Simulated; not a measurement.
**VBiO4 (I4_1/a): the gap under strain at three levels**

Does the cheap functional get the change of gap under strain right for VBiO4 (I4_1/a)?

Main program and level: unnamed code; a semilocal functional, HSE06 and G0W0, plane waves, PAW.

## (1) Starting point

The structure is tetragonal, space group I4_1/a (No. 88). Conventional cell: a = 5.122 Å, b = 5.122 Å, c = 11.592 Å, α = 90.00°, β = 90.00°, γ = 90.00°. Nearest to V lie 4 O at 1.73 Å. Nearest to Bi lie 8 O at 2.42 to 2.47 Å. Nearest to O lie 1 V at 1.73 Å and 2 Bi at 2.42 to 2.47 Å. Farther neighbours and most contacts between anions are not listed.

As a file:

```cif
data_structure
_symmetry_space_group_name_H-M 'I4_1/a:1'
_symmetry_Int_Tables_number 88
_cell_length_a 5.1221
_cell_length_b 5.1221
_cell_length_c 11.5921
_cell_angle_alpha 90.000
_cell_angle_beta 90.000
_cell_angle_gamma 90.000
_cell_volume 304.13
loop_
_atom_site_label
_atom_site_type_symbol
_atom_site_symmetry_multiplicity
_atom_site_Wyckoff_symbol
_atom_site_fract_x
_atom_site_fract_y
_atom_site_fract_z
_atom_site_occupancy
V1 V 4 b 0.50000 0.50000 0.00000 1
Bi1 Bi 4 a 0.00000 0.00000 0.00000 1
O1 O 16 f 0.14103 0.74998 0.42087 1
```

The start is the Materials Project's (PBE, PBE+U or r2SCAN) relaxed structure. Spin-orbit coupling is left out unless a step names it.

## (2) Unstrained: relaxing the ions

A relaxation at this level of theory: leftover forces would pass straight into the levels.

This step: DFT, PBE, plane waves, PAW; PAW set soft_1.

Contents of input.yaml:

```yaml
crystal:
  lattice:
    - [-2.56105292, 2.56105292, 5.7960647]
    - [2.56105292, -2.56105292, 5.7960647]
    - [2.56105292, 2.56105292, -5.7960647]
  atoms:
    - { symbol: V, position: [0.5, 0.5, 0.0] }
    - { symbol: V, position: [0.25, 0.75, 0.5] }
    - { symbol: Bi, position: [0.0, 0.0, 0.0] }
    - { symbol: Bi, position: [0.75, 0.25, 0.5] }
    - { symbol: O, position: [0.17085109, 0.56190276, 0.89100626] }
    - { symbol: O, position: [0.31190276, 0.9208965, 0.89105167] }
    - { symbol: O, position: [0.02984483, 0.42085109, 0.10894833] }
    - { symbol: O, position: [0.6708965, 0.27984483, 0.10899374] }
    - { symbol: O, position: [0.0791035, 0.97015517, 0.39100626] }
    - { symbol: O, position: [0.72015517, 0.82914891, 0.39105167] }
    - { symbol: O, position: [0.57914891, 0.68809724, 0.60899374] }
    - { symbol: O, position: [0.43809724, 0.3291035, 0.60894833] }
kpoints:
  mp_grid: { grid: [6, 6, 6] }
hamiltonian:
  xc: pbe
  pseudopotentials: { kind: paw, paw: { folder: soft_1 } }
scf:
  occupations: { method: fermi_dirac, width: 0.02 }
relax:
  f_tol: 0.01
```

On the command line:

```
> dft run input.yaml --threads 3 --pin off --max-ram 92160MiB --backend cuda --events-out ev --progress --plain --runs-dir out --devices 1 --max-vram 13GiB
```

Numbers of over 12 decimals in the logs are rounded to 6 here.

Output:

```text
GPUs: using 1 of 1 available (devices: 1).
Engine: dft, x86_64-unknown-linux-gnu
Pseudopotentials: kind: paw
Pseudopotential: V, paw, valence charge 13, recommended cutoff 420 eV (normal), soft_1/V.paw
Pseudopotential: Bi, paw, valence charge 15, recommended cutoff 420 eV (normal), soft_1/Bi.paw
Pseudopotential: O, paw, valence charge 6, recommended cutoff 420 eV (normal), soft_1/O.paw
Functional definition: PBE
  parameter kappa = 0.804
  parameter beta = 0.066725
  exchange = pbe_x(kappa = kappa, mu = beta*pi^2/3)
  correlation = pbe_c(beta = beta)
device memory: the entry about to start is reckoned to put 4.4 GiB on a device that reports 36.7 GiB free (of which the cap on the GPU budget leaves the run 13.0 GiB)
GPU FFT provider: cuFFT
GPU libraries: cuBLAS 13.8.2, cuFFT 12.4.0, cuSOLVER 12.3.4
Crystal: 12 atoms, lattice volume = 152.065 Å³
Basis set: ecut = 420 eV, 2995 PW (Γ), exchange–correlation on 96×96×96 points (8 copies of the dense FFT grid, shifted against one another)
Bands: 64, of which v1, the nominal top of the filled ones, is band 52 counted from 1 (51 counted from 0)
Symmetry: 8 space group operations
Space group: I41/a (ITA 88), of the structure as read, at distance tolerance 5.3e-5 Å
k-points: 36 of 216
Non-local potential: V, projectors of the file, l = 0: 3, l = 1: 2, l = 2: 3, l = 3: 1
Non-local potential: Bi, projectors of the file, l = 0: 2, l = 1: 2, l = 2: 2, l = 3: 1
Non-local potential: O, projectors of the file, l = 0: 2, l = 1: 2, l = 2: 1
PAW form: soft (Blöchl's): semilocal exchange-correlation on the pseudo side does not see the compensation charge
PAW one-centre angular grid: V, 590 points (default); XC on 64 Gauss nodes
PAW one-centre angular grid: Bi, 590 points (default); XC on 64 Gauss nodes
PAW one-centre angular grid: O, 110 points (default); XC on 64 Gauss nodes
Initial density: superposition of atomic densities (chi_scale 0.1, normalization cell, long waves kept (reshape's long-wave potential 0.01 eV rms))
Initial wavefunctions: pseudopotential atomic-orbital guess
GPU buffer pool allocated for 110592 grid points (all kernels)
GPU transforms: local potential and band sums: pruned to the plane-wave sphere, on 45×45×45
Functional: x = pbe(κ = 0.804, μ = 0.219515), c = pbe(β = 0.066725)
SCF iter   1: F=—  HF=-35169.242989 eV  |F-HF|=—  |Δ(HF+E_count)|=         —  Δρ=7.91e-2  dr2=1.67e1  ethr=3.10e-3  ⟨swp⟩=6.0  Hψ=7767  notcnv=0
preconditioner: auto → Resta (q_TF=auto, 2.561 Å⁻¹)  ε∞=5.5  [insulator: Δε(μ)=1.298 eV  Ē_g=13.333 eV  σ=0.020 eV  W_gap=1.00  n_scr=36 (ndim 8)  ℏωp=28.2 eV  f_vac=0.000  D(μ)=0.00/eV (n_scr^D=0)  ε∞_Penn≈5.5]
SCF iter   2: F=—  HF=-35167.082635 eV  |F-HF|=—  |Δ(HF+E_count)|=    2.16e0  Δρ=4.18e-2  dr2=4.50e0  ethr=3.10e-3  ⟨swp⟩=2.2  Hψ=3696  notcnv=0  defer=264
[...]
SCF 1 converged in 8 iterations: F = -35166.499470 eV  dr2 = 9.60e-8
[...]
relax step   1: F+E_penalty+E_count = -35166.49947013 eV  Δ(F+E_penalty+E_count) = +0.000e0 eV  max|allowed force component| = 1.034e-1 eV/Å  Δτ_max = 0.0000 Å  (8 SCF iters, dr2 threshold 2.50e-6 eV, accepted)
[...]
relax step   2: F+E_penalty+E_count = -35166.50134923 eV  Δ(F+E_penalty+E_count) = -1.879e-3 eV  max|allowed force component| = 3.035e-2 eV/Å  Δτ_max = 0.0046 Å  (6 SCF iters, dr2 threshold 6.69e-7 eV, accepted)
[...]
relax step   3: F+E_penalty+E_count = -35166.50163987 eV  Δ(F+E_penalty+E_count) = -2.906e-4 eV  max|allowed force component| = 6.609e-3 eV/Å  Δτ_max = 0.0061 Å  (6 SCF iters, accepted)
SCF converged after 6 iterations
Free energy (F): -35166.501640 eV
Harris-Foulkes:  -35166.501640 eV  (|F-HF|=4.82e-9)
Internal energy: -35166.501640 eV  (E = F + TS)
E sigma→0 (E₀):  -35166.501640 eV
Fermi energy:    9.946294 eV
--- Per-component energies (eV) ---
  E_band       = -668.616367
  E_kinetic    = 2434.697233
  E_local      = -7677.679503  (includes V_loc(G=0)·N_el)
  E_nonlocal   = 1394.157535
  E_hartree    = 2902.341221
  E_xc         = -1109.888325
  E_vxc        = -1287.704763  (∫ρ·V_xc dr)
  E_paw        = -24863.795455  (= ΣΔE_a)
  E_vpaw       = -1336.772150  (= ΣTr[D̂ρ^β])
  E_aug_tail   = 0.008626  (compensation charges beyond the density's cutoff)
  E_ewald      = -8246.342972
  E_smearing   = -0.000000  (= −TS)
  E_closure    = -0.000000  (closes the sum)
  Σ components = -35166.501640   (vs F -35166.501640, Δ=0.00e0)
--- Forces (eV/Å), atoms counted from 1 ---
  atom   1  V      0.00000000     0.00000000     0.00000000
  atom   2  V     -0.00000000     0.00000000     0.00000000
  atom   3  Bi     0.00000000     0.00000000     0.00000000
  atom   4  Bi     0.00000000     0.00000000     0.00000000
  atom   5  O      0.00660943     0.00213319     0.00299095
  atom   6  O     -0.00213319     0.00660943     0.00299095
  atom   7  O      0.00213319    -0.00660943     0.00299095
  atom   8  O     -0.00660943    -0.00213319     0.00299095
  atom   9  O      0.00660943     0.00213319    -0.00299095
  atom  10  O     -0.00213319     0.00660943    -0.00299095
  atom  11  O     -0.00660943    -0.00213319    -0.00299095
  atom  12  O      0.00213319    -0.00660943    -0.00299095
  max |Σ_I F_I| component: 4.34e-18 eV/Å
--- Relaxed structure (3 steps of the walk, 3 accepted, 0 SCFs on fresh bases) ---
  F+E_penalty+E_count = -35166.50163987 eV   max|allowed force component| = 6.609e-3 eV/Å
  atoms:
    - { symbol: V, position: [0.500000, 0.500000, 0] }
    - { symbol: V, position: [0.250000, 0.750000, 0.500000] }
    - { symbol: Bi, position: [0, 0, 0] }
    - { symbol: Bi, position: [0.750000, 0.250000, 0.500000] }
    - { symbol: O, position: [0.171200, 0.560454, 0.890380] }
    - { symbol: O, position: [0.310454, 0.920073, 0.889254] }
    - { symbol: O, position: [0.030820, 0.421200, 0.110746] }
    - { symbol: O, position: [0.670073, 0.280820, 0.109620] }
    - { symbol: O, position: [0.079927, 0.969180, 0.390380] }
    - { symbol: O, position: [0.719180, 0.828800, 0.389254] }
    - { symbol: O, position: [0.578800, 0.689546, 0.609620] }
    - { symbol: O, position: [0.439546, 0.329927, 0.610746] }
```

Wall time 11 s (1 × NVIDIA H100 80GB HBM3 (shared by 6 runs) with 3 threads of AMD EPYC 7R13 (Zen 3), shared host); peak memory 0.98 GiB.

Step by step:

```csv
step,energy less that of the first step (eV),largest force component (eV/Å)
1,0.0000,0.1034
2,-0.0019,0.0304
3,-0.0022,0.0066
```

The run keeps the 8 symmetry operations that it works with, so distortions that break them were not tested.

## (3) Unstrained: PBE

Contents of input.yaml:

```yaml
crystal:
  lattice:
    - [-2.56105292, 2.56105292, 5.7960647]
    - [2.56105292, -2.56105292, 5.7960647]
    - [2.56105292, 2.56105292, -5.7960647]
  atoms:
    - { symbol: V, position: [0.5, 0.5, 0.0] }
    - { symbol: V, position: [0.25, 0.75, 0.5] }
    - { symbol: Bi, position: [0.0, 0.0, 0.0] }
    - { symbol: Bi, position: [0.75, 0.25, 0.5] }
    - { symbol: O, position: [0.1711996351, 0.5604535023, 0.8903801152] }
    - { symbol: O, position: [0.3104535023, 0.920073387, 0.8892538672] }
    - { symbol: O, position: [0.0308195198, 0.4211996351, 0.1107461328] }
    - { symbol: O, position: [0.670073387, 0.2808195198, 0.1096198848] }
    - { symbol: O, position: [0.079926613, 0.9691804802, 0.3903801152] }
    - { symbol: O, position: [0.7191804802, 0.8288003649, 0.3892538672] }
    - { symbol: O, position: [0.5788003649, 0.6895464977, 0.6096198848] }
    - { symbol: O, position: [0.4395464977, 0.329926613, 0.6107461328] }
kpoints:
  mp_grid: { grid: [6, 6, 6] }
  band_path:
    path:
      - [0.0, 0.0, 0.0]
      - [0.0, 0.0, 0.5]
      - [0.25, 0.25, 0.25]
      - [0.0, 0.5, 0.0]
      - [0.5, 0.5, -0.5]
      - [0.29881021, 0.70118979, -0.29881021]
      - [-0.29881021, 0.29881021, 0.29881021]
      - [-0.09762042, 0.09762042, 0.5]
      - [0.0, 0.0, 0.35]
      - [0.1666666667, -0.1666666667, -0.3333333333]
      - [-0.239048168, 0.239048168, 0.239048168]
    npoints: 1
hamiltonian:
  xc: pbe
  pseudopotentials: { kind: paw, paw: { folder: soft_1 } }
scf:
  occupations: { method: fermi_dirac, width: 0.02 }
  n_extra_bands: 8
output:
  eigenvalues: true
  forces: true
  stress: true
```

Output:

```text
[...]
GPUs: using 1 of 1 available (devices: 1).
[...]
GPU FFT provider: cuFFT
GPU libraries: cuBLAS 13.8.2, cuFFT 12.4.0, cuSOLVER 12.3.4
Crystal: 12 atoms, lattice volume = 152.065 Å³
Basis set: ecut = 420 eV, 2995 PW (Γ), exchange–correlation on 96×96×96 points (8 copies of the dense FFT grid, shifted against one another)
Bands: 60, of which v1, the nominal top of the filled ones, is band 52 counted from 1 (51 counted from 0)
Symmetry: 8 space group operations
[...]
k-points: 36 of 216
[...]
GPU buffer pool allocated for 110592 grid points (all kernels)
[...]
SCF iter   1: F=—  HF=-35169.287304 eV  |F-HF|=—  |Δ(HF+E_count)|=         —  Δρ=7.92e-2  dr2=1.67e1  ethr=3.10e-3  ⟨swp⟩=6.0  Hψ=7072  notcnv=0
[...]
SCF iter   9: F=-35166.501640 eV  HF=-35166.501640 eV  |F-HF|=2.12e-8  |Δ(HF+E_count)|=   3.54e-7  Δρ=5.51e-6  dr2=4.26e-8  ethr=9.62e-11  ⟨swp⟩=10.8  Hψ=8939  notcnv=0
SCF 1 converged in 9 iterations: F = -35166.501640 eV  dr2 = 4.26e-8
[...]
NSCF: frozen V_eff on 11 k-points
SCF converged after 9 iterations
Free energy (F): -35166.501640 eV
[...]
Internal energy: -35166.501640 eV  (E = F + TS)
E sigma→0 (E₀):  -35166.501640 eV
Fermi energy:    9.946308 eV
[...]
--- Forces (eV/Å), atoms counted from 1 ---
  atom   1  V     -0.00000000     0.00000000     0.00000000
  atom   2  V     -0.00000000     0.00000000     0.00000000
  atom   3  Bi     0.00000000     0.00000000     0.00000000
  atom   4  Bi    -0.00000000     0.00000000     0.00000000
  atom   5  O      0.00665713     0.00208027     0.00296152
  atom   6  O     -0.00208027     0.00665713     0.00296152
  atom   7  O      0.00208027    -0.00665713     0.00296152
  atom   8  O     -0.00665713    -0.00208027     0.00296152
  atom   9  O      0.00665713     0.00208027    -0.00296152
  atom  10  O     -0.00208027     0.00665713    -0.00296152
  atom  11  O     -0.00665713    -0.00208027    -0.00296152
  atom  12  O      0.00208027    -0.00665713    -0.00296152
  max |Σ_I F_I| component: 3.04e-18 eV/Å
--- Stress (GPa, compression-positive) ---
        4.340584       0.000000       0.000000
       -0.000000       4.340584       0.000000
        0.000000       0.000000       4.491228
  P = ⅓ Tr σ = 4.3908 GPa (43.908 kbar)
--- Band table (eV; the first three rows and the last of 36) ---
  k-point 0: bands = [... 48 lower, 7.8902, 8.1746, 8.1746, 8.3828, 11.2531, 11.7214, 11.9808, 12.2426, ... 4 higher]
  k-point 1: bands = [... 48 lower, 7.9348, 8.0683, 8.2372, 8.4038, 11.3178, 11.6624, 11.7936, 11.8998, ... 4 higher]
  k-point 2: bands = [... 48 lower, 7.7724, 7.9707, 8.2010, 8.8846, 11.3532, 11.6008, 11.6147, 12.0183, ... 4 higher]
  k-point 35: bands = [... 48 lower, 7.8858, 7.8858, 8.1077, 8.1077, 11.8117, 11.8117, 11.8811, 11.8811, ... 4 higher]
```

Wall time 9.9 s (1 × NVIDIA H100 80GB HBM3 (shared by 6 runs) with 3 threads); peak memory 0.98 GiB; 12 s of CPU time.

This step gave:

```
pressure             : 4.391 GPa
gap                  : 2.150 eV
valence top at       : k = (0.000, 0.000, 0.333)
conduction bottom at : k = (-0.239, 0.239, 0.239)
least direct gap     : 2.230 eV
```

The gap is indirect, with the least direct gap 0.08 eV higher. The pressure of 4 GPa says that this functional would expand the cell; it is kept.

## (4) Unstrained: G0W0

G0W0 replaces the xc potential by the self-energy, built once from these orbitals. Only a window of levels is corrected, while the sums run over the empty bands that the input names. This step takes PAW set soft_1 files.

This step: G0W0 on PBE, plane waves, PAW; PAW set soft_1.

input.yaml, the sections that differ from step 3:

```yaml
kpoints:
  mp_grid: { grid: [4, 4, 4] }
scf:
  occupations: { method: fixed }
gw:
  n_empty_bands: 571
  ecut_chi: 140
  qp_bands: [v4, c4]
  qp_kpoints: band_edges
  screening: { model: contour_deformation }
# crystal, hamiltonian: as in step 3
# output: removed
```

Output:

```text
GPUs: using 1 of 1 available (devices: 1).
[...]
GPU FFT provider: cuFFT
GPU libraries: cuBLAS 13.8.2, cuFFT 12.4.0, cuSOLVER 12.3.4
Crystal: 12 atoms, lattice volume = 152.065 Å³
Basis set: ecut = 420 eV, 2995 PW (Γ)
Bands: 64, of which v1, the nominal top of the filled ones, is band 52 counted from 1 (51 counted from 0)
Symmetry: 8 space group operations
[...]
k-points: 14 of 64
[...]
GPU buffer pool allocated for 110592 grid points (all kernels)
[...]
SCF iter   1: F=—  HF=-35169.286900 eV  |F-HF|=—  |Δ(HF+E_count)|=         —  Δρ=7.92e-2  dr2=1.67e1  ethr=3.10e-3  ⟨swp⟩=4.0  Hψ=2624  notcnv=0  defer=110
[...]
SCF iter  10: F=-35166.501325 eV  HF=-35166.501325 eV  |F-HF|=1.95e-8  |Δ(HF+E_count)|=   2.30e-7  Δρ=4.08e-6  dr2=3.02e-8  ethr=9.62e-11  ⟨swp⟩=9.2  Hψ=3040  notcnv=0
SCF 1 converged in 10 iterations: F = -35166.501325 eV  dr2 = 3.02e-8
[...]
G₀W₀ screening: q 1/14
[... further progress lines ...]
[...]
SCF converged after 10 iterations
Free energy (F): -35166.501325 eV
[...]
Internal energy: -35166.501325 eV  (E = F + TS)
E sigma→0 (E₀):  -35166.501325 eV
Fermi energy:    8.781340 eV
[...]
--- Band table (eV; the first three rows and the last of 14) ---
  k-point 0: bands = [... 48 lower, 7.8903, 8.1747, 8.1747, 8.3829, 11.2530, 11.7213, 11.9805, 12.2423, ... 8 higher]
  k-point 1: bands = [... 48 lower, 7.7385, 7.8562, 8.2514, 8.7333, 11.4218, 11.5055, 11.6189, 11.9471, ... 8 higher]
  k-point 2: bands = [... 48 lower, 7.9229, 7.9229, 8.5418, 8.5418, 11.6498, 11.6498, 11.8899, 11.8899, ... 8 higher]
  k-point 13: bands = [... 48 lower, 7.8859, 7.8859, 8.1078, 8.1078, 11.8114, 11.8114, 11.8810, 11.8810, ... 8 higher]
--- G₀W₀: contour deformation, 7 samples at zero and on the imaginary axis and 1 off it, 64 q-points, 571 empty bands' worth ---
  eigenvalues of the whole cell's RPA ε∞ on this k-mesh (on a slab, of 1 + 4πα/V) = 6.0684, 7.1988, 7.1988; static W/v taken at q = 0 is 0.145261
  bands read: the sum over 623 bands ends inside a degenerate multiplet in 5 slots, whose members it reads at an even weight; the widest, k=0: bands 623 to 624 (counted from 1) at 1/2 each
  gw.qp_kpoints: band_edges: 14 of 14 stored k-points solved, in 1 pass; an edge of the gap read off the rows below is read off those points alone
    ik  band        ε_KS         Σx   Σc(E_QP)       V_xc       Z   E_QP_lin       E_QP  E_QP is
     0    49      7.8903   -23.8453     3.2299   -20.3632  0.7218     7.6369     7.6381  root
     0    50      8.1747   -25.6405     4.7326   -20.5883  0.7073     7.8528     7.8550  root
     0    51      8.1747   -25.6405     4.7326   -20.5883  0.7073     7.8528     7.8550  root
     0    52      8.3829   -25.8598     4.2376   -21.3652  0.7190     8.1246     8.1258  root
     0    53     11.2530   -15.9257    -5.9685   -23.0232  0.7205    12.4095    12.3820  root
     0    54     11.7213   -16.5943    -5.9734   -23.7314  0.7143    12.9170    12.8850  root
     0    55     11.9805   -17.2058    -6.5052   -24.9080  0.6828    13.2282    13.1775  root
     0    56     12.2423   -17.4218    -6.4043   -24.9474  0.6815    13.4163    13.3636  root
[...]
13    53     11.8114   -17.0006    -6.3596   -24.5361  0.6923    13.0303    12.9872  root
    13    54     11.8114   -17.0006    -6.3596   -24.5361  0.6923    13.0303    12.9872  root
    13    55     11.8810   -16.8068    -6.2641   -24.2627  0.7007    13.1118    13.0729  root
    13    56     11.8810   -16.8068    -6.2641   -24.2627  0.7007    13.1118    13.0729  root
```

It took 81 s on 1 × NVIDIA H100 80GB HBM3 (shared by 6 runs) with 3 threads; peak memory 2.4 GiB; 2.2 min of CPU time.

Numbers from this step:

```
bands summed                                 : 623
RPA ε∞ on this mesh (eigenvalues)            : 6.068, 7.199, 7.199
plane waves in the screening matrix          : 559
q-points in the mesh                         : 64
G0W0 gap on the mesh                         : 3.569 eV
k of the valence top                         : 0.25, -0.25, 0.25
k of the conduction bottom                   : 0, -0.5, 0
starting gap on the mesh                     : 2.256 eV
Z at the valence top                         : 0.7349
Z at the conduction bottom                   : 0.7179
least direct G0W0 gap on the computed points : 3.569 eV
```

The gap on the mesh goes from 2.26 eV to 3.57 eV, a correction of +1.31 eV. Between the two edge states, bare exchange in place of the xc potential would open the gap by 10.43 eV, and correlation takes back 9.13 eV. The start differs from the 2.15 eV found before because this mesh misses an edge.

[end of part 1 of 5]

[Paths, hosts, dates, memory and timing lines, banners, echoed tables and standing remarks are left out of the program output.]

[Logs are printed without paths, hosts, clocks, repeated set-up lines and the standing remarks that a program may print on its own settings, such as how far it seeks lower states.]

[Runs of the session that timed out or met a known fault of the program may be left out.]

[Cells called generated may have been cut or substituted from an entry of the Crystallography Open Database or the Materials Project.]

[Hosts, paths, dates, database ids (printed as entryN), source tags and the programs' standing remarks are cut or masked in the printed files.]
